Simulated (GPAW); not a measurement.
# Se K ELNES/XANES of zinc-blende (ZnSe)₁₋ₓ(BeSe)ₓ at x = 0.125 from DFT, part 2 of 3

Aim: the Se K edge in zinc-blende (ZnSe)₁₋ₓ(BeSe)ₓ at x = 0.125, one member of a composition series.

GPAW 26.7.0; X-ray absorption from dipole matrix elements to empty bands, plane-wave PAW PBE.

So far. Step 3 (The field without a hole): The mesh shows a gap of 1.57 eV. The excited electron is kept all the same, so that all members of the series, with or without a gap, are treated alike.

## (5) Spectrum with XCH, Se atom 2

The holes are 7.9 Å apart. In GPAW the data set carries the hole's charge, so charge=0 means a charged cell and charge=-1 a neutral one. The excited electron is kept in the cell, where it fills the lowest empty states and screens the hole. After the field has converged, empty bands are computed with the density fixed and the dipole matrix elements are summed.

The absorber has 1 Be at 2.29 Å and 3 Zn at 2.47 Å (distorted tetrahedral).

Input file xas.py:

```python
import numpy as np
from ase import Atoms
from ase.parallel import parprint, paropen
from gpaw import GPAW, PW, FermiDirac, Mixer, MixerDif, setup_paths
from gpaw.test import gen
setup_paths.insert(0, '.')
gen('Se', name='fch1s', xcname='PBE', corehole=(1, 0, 1), write_xml=True)
from gpaw.mpi import world
world.barrier()

atoms = Atoms('ZnSeBeSeZnSeZnSeZnSeZnSeZnSeZnSe',
    cell=[[0, 5.601875, 5.601875],
     [5.601875, 0, 5.601875],
     [5.601875, 5.601875, 0]],
    scaled_positions=[[0.0019517, 0.0010151, 0.9989133],
     [0.1184552, 0.1174297, 0.1467172],
     [0.0005762, 0.9993131, 0.5006863],
     [0.1184031, 0.1183153, 0.6180549],
     [0.0007544, 0.4983065, 0.99914],
     [0.1244754, 0.6247783, 0.1252218],
     [0.0001573, 0.4994083, 0.5014783],
     [0.1182289, 0.6457493, 0.6179987],
     [0.4992806, 0.0016642, 0.9982291],
     [0.6256237, 0.1253405, 0.1244458],
     [0.4993802, 0.0024915, 0.5006423],
     [0.6467245, 0.1191228, 0.6174158],
     [0.4990366, 0.4998295, 0.0000547],
     [0.6246921, 0.6254259, 0.1237241],
     [0.499366, 0.5004091, 0.4997184],
     [0.6241105, 0.6261033, 0.6252812]],
    pbc=True)
atoms.calc = calc = GPAW(legacy_gpaw=True, mode=PW(400, force_complex_dtype=True), xc='PBE', setups={1: 'fch1s'},
    kpts={'size': (3, 3, 3), 'gamma': True}, occupations=FermiDirac(0.04),
    charge=-1, mixer=Mixer(0.1, 5, 50), maxiter=150,
    convergence={'density': 0.0001, 'eigenstates': 1e-6}, txt='scf.txt')
energy = atoms.get_potential_energy() + calc.get_reference_energy()
ef = calc.get_fermi_level()
out = dict(energy=energy, fermi=ef, forces=atoms.get_forces().tolist())
parprint(f'all-electron energy {energy:.4f} eV, Fermi level {ef:.4f} eV')
ev = np.array([[calc.get_eigenvalues(k, s) for k in range(len(calc.get_ibz_k_points()))] for s in range(calc.get_number_of_spins())])
out['homo'], out['lumo'], out['counts'] = ev[ev < ef].max(), ev[ev > ef].min(), sorted(set((ev < ef).sum((0, 2)).tolist()))
out['filled'] = (ev[:, 0] < ef).sum(1).tolist()

from ase.units import Ha
from gpaw.xas import dipole_matrix_elements
nb = int(calc.get_number_of_electrons() / 2) + 180
top, nb = nb, nb + 8 + nb // 12
nscf = calc.fixed_density(kpts={'size': (4, 4, 4), 'gamma': True}, nbands=nb,
    convergence={'bands': top, 'eigenstates': 5e-3}, maxiter=60, txt='nscf.txt')
cell = atoms.cell.array
ops = [cell.T @ U.T @ np.linalg.inv(cell.T) for U in nscf.wfs.kd.symmetry.op_scc]
filled = [67]  # bands filled in the ground state, by spin
E = np.arange(-6, 30, 0.1)
fwhm = np.interp(E, [4, 25], [2.33, 3.5])
Y, X, zero, highest = 0, 0, 1e9, 1e9
for spin in range(nscf.get_number_of_spins()):
    wfs = nscf.wfs
    mine = wfs.bd.get_slice()  # this rank's bands
    A = dipole_matrix_elements(wfs.setups[1])
    eps = np.zeros((wfs.kd.nibzkpts, nb))
    d = np.zeros((3, A.shape[1], wfs.kd.nibzkpts, nb), complex)
    for kpt in wfs.kpt_u:
        if kpt.s == spin and 1 in kpt.P_ani:
            eps[kpt.k, mine] = kpt.eps_n * Ha
            d[:, :, kpt.k, mine] = (kpt.weight * wfs.nspins / 2) ** 0.5 * np.inner(A, kpt.P_ani[1])
    world.sum(eps)
    world.sum(d)
    T = np.einsum('amkn,bmkn->abkn', d, d.conj()).real
    T = sum(np.einsum('ai,ijkn,bj->abkn', R, T, R) for R in ops) / len(ops)
    empty = np.ones_like(eps, bool) & (np.arange(nb) >= filled[spin])
    zero, highest = min(zero, eps[empty].min()), min(highest, eps[:, top - 1].min())
    lines = [(eps, T, empty)] if spin == 0 else lines + [(eps, T, empty)]
for eps, T, empty in lines:
    f = np.einsum('aakn->akn', T).reshape(3, -1)
    x = eps.ravel() - zero
    w = np.interp(x, E, fwhm) / 2.35482
    g = np.exp(-0.5 * ((E[:, None] - x) / w) ** 2) / (w * (2 * np.pi) ** 0.5)
    Y = Y + (f * empty.ravel()) @ g.T
    X = X + (f * ~empty.ravel()) @ g.T
out.update(E=E.round(2).tolist(), xas=Y.tolist(), xes=X.tolist(), zero=zero, valid=highest - zero, nk=len(eps), nb=nb)
for i in range(0, len(E), 10):
    parprint(f'{E[i]:7.2f}', *(f'{v:10.3e}' for v in Y[:, i]))
import json
with paropen('out.json', 'w') as f:
    json.dump(out, f)
```

Command:

```bash
OMP_NUM_THREADS=1 mpirun -n 4 gpaw python xas.py
```

Numbers of over 12 decimals in the logs are rounded to 6 here.

The program printed:

```text
Input parameters:
  charge: -1
  convergence: {density: 0.0001,
                eigenstates: 1e-06}
  kpts: {gamma: True,
         size: (3, 3, 3)}
  maxiter: 150
  mixer: {backend: pulay,
          beta: 0.1,
          method: separate,
          nmaxold: 5,
          weight: 50}
  mode: {ecut: 400.0,
         force_complex_dtype: True,
         name: pw}
  occupations: {fixmagmom: False,
                name: fermi-dirac,
                width: 0.04}
  setups: {1: fch1s}
  xc: PBE

Initialize ...

[... PAW data sets ...]

Reference energy: -858552.421679  # eV

Spin-paired calculation

[... convergence settings ...]
Symmetries present (total): 1
  [... symmetry matrices ...]

27 k-points: 3 x 3 x 3 Monkhorst-Pack grid
14 k-points in the irreducible part of the Brillouin zone
       k-points in crystal coordinates                weights
   0:     0.00000000    0.00000000    0.00000000          1/27
   1:     0.00000000    0.00000000    0.33333333          2/27
   2:     0.00000000    0.33333333   -0.33333333          2/27
   3:     0.00000000    0.33333333    0.00000000          2/27
   4:     0.00000000    0.33333333    0.33333333          2/27
   5:     0.33333333   -0.33333333   -0.33333333          2/27
   6:     0.33333333   -0.33333333    0.00000000          2/27
   7:     0.33333333   -0.33333333    0.33333333          2/27
   8:     0.33333333    0.00000000   -0.33333333          2/27
   9:     0.33333333    0.00000000    0.00000000          2/27
          ...
  13:     0.33333333    0.33333333    0.33333333          2/27

Wave functions: Plane wave expansion
  Cutoff energy: 400.000 eV
  Number of coefficients (min, max): 6374, 6405
  Pulay-stress correction: 0.000000 eV/Ang^3 (de/decut=0.000000)
  Using FFTW library
  Wavefunction extrapolation:
    Improved wavefunction reuse through dual PAW basis

Occupation numbers: Fermi-Dirac:
  width: 0.0400  # eV

Eigensolver
   Davidson(niter=2)

Densities:
  Coarse grid: 40*40*40 grid
  Fine grid: 80*80*80 grid
  Total Charge: 0.000000

Density mixing:
  Method: separate
  Backend: pulay
  Linear mixing parameter: 0.1
  old densities: 5
  Width of damping distribution: 1.1
  Damping of long wavelength oscillations: 50

[... Hamiltonian set-up ...]
Number of atoms: 16
Number of atomic orbitals: 99
Number of bands in calculation: 85
Number of valence electrons: 135
Bands to converge: occupied

... initialized

Initializing position-dependent things.

Density initialized from atomic densities
Creating initial wave functions:
  85 bands from LCAO basis set

                         Se
                Se
                    Zn
                 Se
            Zn        Zn Be
         Se  Zn        Se  Zn
              Se
                  Zn
                Se
                    Zn
       Se

Atomic positions and initial magnetic moments

Positions:
   0 Zn     5.601474    5.606721    0.016620    ( 0.0000,  0.0000,  0.0000)
   1 Se     1.479718    1.485463    1.321398    ( 0.0000,  0.0000,  0.0000)
   2 Be     8.402809    2.808010    5.601255    ( 0.0000,  0.0000,  0.0000)
   3 Se     4.125054    4.125546    1.326067    ( 0.0000,  0.0000,  0.0000)
   4 Zn     8.388508    5.601283    2.795677    ( 0.0000,  0.0000,  0.0000)
   5 Se     4.201407    1.398773    4.197226    ( 0.0000,  0.0000,  0.0000)
   6 Zn     5.606842    2.810100    2.798504    ( 0.0000,  0.0000,  0.0000)
[...]
13 Se     4.196645    4.192534    7.003005    ( 0.0000,  0.0000,  0.0000)
  14 Zn     5.602589    5.596746    5.600615    ( 0.0000,  0.0000,  0.0000)
  15 Se     7.010100    6.998936    7.003541    ( 0.0000,  0.0000,  0.0000)

Unit cell:
           periodic     x           y           z      points  spacing
  1. axis:    yes    0.000000    5.601875    5.601875    40     0.1617
  2. axis:    yes    5.601875    0.000000    5.601875    40     0.1617
  3. axis:    yes    5.601875    5.601875    0.000000    40     0.1617

  Lengths:   7.922248   7.922248   7.922248
  Angles:   60.000000  60.000000  60.000000

Effective grid spacing dv^(1/3) = 0.1764

iter:   1   -61.916203
iter:   2   -61.183612   -0.38  -1.25
iter:   3   -59.377408   -1.10  -1.31
iter:   4   -59.403488   -1.70  -1.53
iter:   5   -59.401414c  -2.21  -1.60
iter:   6   -59.367857c  -2.78  -2.07
iter:   7   -59.360224c  -3.08  -2.18
iter:   8   -59.359304c  -4.04  -2.69
iter:   9   -59.357744c  -4.00  -2.82
iter:  10   -59.357295c  -4.65  -3.20
iter:  11   -59.357407c  -4.93  -3.45
iter:  12   -59.357334c  -6.05c -3.60
iter:  13   -59.357314c  -6.22c -3.93
iter:  14   -59.357320c  -7.36c -4.02c

Converged after 14 iterations.

Dipole moment: (-30.382710, -30.264688, -34.281631) |e|*Ang

Energy contributions relative to reference atoms: (reference = -858552.421679)

Kinetic:       +135.238418
Potential:     -119.720111
External:        +0.000000
XC:             -74.108204
Entropy (-ST):   -0.012696
Local:           -0.761075
SIC:             +0.000000
--------------------------
Free energy:    -59.363668
Extrapolated:   -59.357320

Showing only first 2 kpts
 Kpt  Band  Eigenvalues  Occupancy
  0    65      4.01575    2.00000
  0    66      4.05267    2.00000
  0    67      5.27566    2.00000
  0    68      6.32773    1.99989

  1    65      3.75783    2.00000
  1    66      3.75962    2.00000
  1    67      6.33157    1.99988
[...]
Fermi level: 6.71965

No gap
No difference between direct/indirect transitions

Forces in eV/Ang:
  0 Zn   -0.61547   -0.61724   -0.51282
  1 Se    0.35468    0.35397   -0.34962
  2 Be    0.56818    0.55588   -0.55045
  3 Se   -0.15487   -0.15475   -0.00377
  4 Zn    0.50762   -0.61475    0.61857
  5 Se    0.02590    0.03004   -0.02299
  6 Zn    0.02582    0.00204   -0.03278
[...]
13 Se    0.03236    0.02840   -0.03212
 14 Zn    0.03031    0.03499   -0.00926
 15 Se   -0.01709   -0.01143    0.01817
Scalar-relativistic atomic PBE calculation for Se (Selenium, Z=34)
Core hole in 1s state (1s occupation: 1.0)
600 radial gridpoints.
|------------------------------------------------|
|------------------------------------------------|
[... the atom generator's iteration count ...]

Energy contributions:
-------------------------
Kinetic:    +1995.332652
XC:           -77.338929
Potential:  -3880.415820
-------------------------
Total:      -1962.422097

state      eigenvalue         ekin         rmax
-----------------------------------------------
1s^1.0 :  -474.645999   596.265971        0.029
2s^2.0 :   -62.888667   119.745014        0.161
2p^6.0 :   -56.461753   117.818727        0.128
3s^2.0 :    -8.979962    28.652734        0.489
3p^6.0 :    -6.776424    26.375695        0.482
3d^10.0:    -2.889029    21.572423        0.430
4s^2.0 :    -1.099374     4.413458        1.422
4p^4.0 :    -0.643622     3.138376        1.627
-----------------------------------------------
(units: Bohr and Hartree)

Generating PAW setup
Kinetic energy of the core from tauc = 1996.400626
Cutoffs:
rc(s)=1.600
rc(p)=1.900
rc(d)=1.600
rc(vbar)=1.440
rc(comp)=1.600
rc(nct)=1.900

Kinetic energy of the core states: 1973.952231
Charge: 1.0
Core electrons: 27.0
Valence electrons: 6.0
Pseudo-core charge: 0.683671
Shape function alpha=3.906
Pseudo-electron charge 7.110734
state    eigenvalue         norm
--------------------------------
4s(2) :    -1.099374     1.141074
*s    :    -0.099374
4p(4) :    -0.643622     1.036229
*p    :     0.356378
*d    :     0.000000
--------------------------------

Diagonalizing with gridspacing h=0.050

state   all-electron     PAW
-------------------------------
4s:      -1.099374    -1.100023
4p:      -0.643622    -0.644201
*d:                   -0.133486
*f:                   -0.018142
-------------------------------
all-electron energy -858611.7790 eV, Fermi level 6.7196 eV
[...]
27.00  8.597e-08  8.603e-08  8.597e-08
  28.00  8.163e-08  8.171e-08  8.164e-08
  29.00  7.296e-08  7.306e-08  7.297e-08
```

Run time: 3.6 min. Hardware: 4 MPI ranks of INTEL XEON PLATINUM 8581C at 2.30GHz (Emerald Rapids), shared host; peak memory 0.81 GiB; 14 min of CPU time.

The Se K spectrum, Se atom 2, excited-electron core hole (neutral cell) (energy from the bottom of the conduction band, which holds the excited electron; intensity scaled to a mean of 1 over the first 20 eV):

```
E (eV)  intensity
  -2.0       0.00
  -1.4       0.01
  -0.8       0.04
  -0.2       0.12
   0.4       0.30
   1.0       0.59
   1.6       0.92
   2.2       1.17
   2.8       1.30
   3.4       1.37
   4.0       1.43
   4.6       1.46
   5.2       1.44
   5.8       1.44
   6.4       1.46
   7.0       1.44
   7.6       1.36
   8.2       1.24
   8.8       1.11
   9.4       0.97
  10.0       0.82
  10.6       0.71
  11.2       0.67
  11.8       0.69
  12.4       0.75
  13.0       0.82
  13.6       0.87
  14.2       0.89
  14.8       0.90
  15.4       0.89
  16.0       0.88
  16.6       0.87
  17.2       0.87
  17.8       0.86
  18.4       0.85
  19.0       0.83
  19.6       0.80
  20.2       0.80
  20.8       0.82
  21.4       0.85
  22.0       0.88
  22.6       0.90
  23.2       0.89
  23.8       0.87
  24.4       0.87
  25.0       0.88
  25.6       0.91
  26.2       0.94
  26.8       0.96
  27.4       0.95
  28.0       0.91
  28.6       0.85
```

Main maxima below 28 eV (height): 6.6 eV (1.46), 14.8 eV (0.90), 22.6 eV (0.90) and 27.0 eV (0.96). A K edge sees empty p states on the absorber.

The energy difference (zero at 12695 eV) isn't read as a photon energy: for so heavy an absorber the terms left out (the hole's spin, the functional's error) amount to tens of eV or more.

## (6) Reference energy of the cell

The absorbing element, whose data set is made anew, changes for the next run, so it gets a reference energy of its own.

Input file scf.py:

```python
import numpy as np
from ase import Atoms
from ase.parallel import parprint, paropen
from gpaw import GPAW, PW, FermiDirac, Mixer, MixerDif, setup_paths
from gpaw.test import gen
setup_paths.insert(0, '.')
gen('Zn', name='nch1s', xcname='PBE', corehole=(1, 0, 0), write_xml=True)
from gpaw.mpi import world
world.barrier()

atoms = Atoms('ZnSeBeSeZnSeZnSeZnSeZnSeZnSeZnSe',
    cell=[[0, 5.601875, 5.601875],
     [5.601875, 0, 5.601875],
     [5.601875, 5.601875, 0]],
    scaled_positions=[[0.0019517, 0.0010151, 0.9989133],
     [0.1184552, 0.1174297, 0.1467172],
     [0.0005762, 0.9993131, 0.5006863],
     [0.1184031, 0.1183153, 0.6180549],
     [0.0007544, 0.4983065, 0.99914],
     [0.1244754, 0.6247783, 0.1252218],
     [0.0001573, 0.4994083, 0.5014783],
     [0.1182289, 0.6457493, 0.6179987],
     [0.4992806, 0.0016642, 0.9982291],
     [0.6256237, 0.1253405, 0.1244458],
     [0.4993802, 0.0024915, 0.5006423],
     [0.6467245, 0.1191228, 0.6174158],
     [0.4990366, 0.4998295, 0.0000547],
     [0.6246921, 0.6254259, 0.1237241],
     [0.499366, 0.5004091, 0.4997184],
     [0.6241105, 0.6261033, 0.6252812]],
    pbc=True)
atoms.calc = calc = GPAW(legacy_gpaw=True, mode=PW(400, force_complex_dtype=True), xc='PBE', setups={0: 'nch1s'},
    kpts={'size': (3, 3, 3), 'gamma': True}, occupations=FermiDirac(0.02),
    charge=0, mixer=Mixer(0.1, 5, 50), maxiter=150,
    convergence={'density': 0.0001, 'eigenstates': 1e-6}, txt='scf.txt')
energy = atoms.get_potential_energy() + calc.get_reference_energy()
ef = calc.get_fermi_level()
out = dict(energy=energy, fermi=ef, forces=atoms.get_forces().tolist())
parprint(f'all-electron energy {energy:.4f} eV, Fermi level {ef:.4f} eV')
ev = np.array([[calc.get_eigenvalues(k, s) for k in range(len(calc.get_ibz_k_points()))] for s in range(calc.get_number_of_spins())])
out['homo'], out['lumo'], out['counts'] = ev[ev < ef].max(), ev[ev > ef].min(), sorted(set((ev < ef).sum((0, 2)).tolist()))
out['filled'] = (ev[:, 0] < ef).sum(1).tolist()
import json
with paropen('out.json', 'w') as f:
    json.dump(out, f)
```

Command:

```bash
OMP_NUM_THREADS=1 mpirun -n 4 gpaw python scf.py
```

The program printed:

```text
Input parameters:
  convergence: {density: 0.0001,
                eigenstates: 1e-06}
  kpts: {gamma: True,
         size: (3, 3, 3)}
  maxiter: 150
  mixer: {backend: pulay,
          beta: 0.1,
          method: separate,
          nmaxold: 5,
          weight: 50}
  mode: {ecut: 400.0,
         force_complex_dtype: True,
         name: pw}
  occupations: {fixmagmom: False,
                name: fermi-dirac,
[...]
*s    :     0.780349
4p(0) :    -0.041035     1.007410
*p    :     0.958965
3d(10):    -0.372700     0.153765
*d    :     0.627300
--------------------------------

Diagonalizing with gridspacing h=0.050

state   all-electron     PAW
-------------------------------
4s:      -0.219651    -0.219820
4p:      -0.041035    -0.041071
3d:      -0.372700    -0.373322
*f:                    0.071886
-------------------------------
all-electron energy -871306.5715 eV, Fermi level 4.5456 eV
[key lines of the parts left out:]
Converged after 15 iterations.
Dipole moment: (-29.666835, -29.554124, -33.510039) |e|*Ang
Free energy:    -50.842201
Fermi level: 4.54564
```

Run time: 42 s. Hardware: 4 MPI ranks; peak memory 0.37 GiB; 2.8 min of CPU time.

Reference energy: -871306.571 eV with the cores included.

(Part 2 of 3 ends here.)

[Banner, clock and machine lines of the logs are left out without a mark of their own.]

[Logs are printed without paths, hosts, clocks, repeated set-up lines and the standing remarks that a program may print on its own settings, such as how far it seeks lower states.]

[Hosts, paths, dates, database ids (printed as entryN), source tags and the programs' standing remarks are cut or masked in the printed files.]

[Lists of maxima count a maximum above −3 eV only where it reaches 4 % of the highest in the window and stands out from its surroundings by 2 % of it (1.5 % where it reaches 55 %); shoulders and weaker maxima are passed over, and of the rest the first, up to two pre-edge ones and the few strongest are named.]
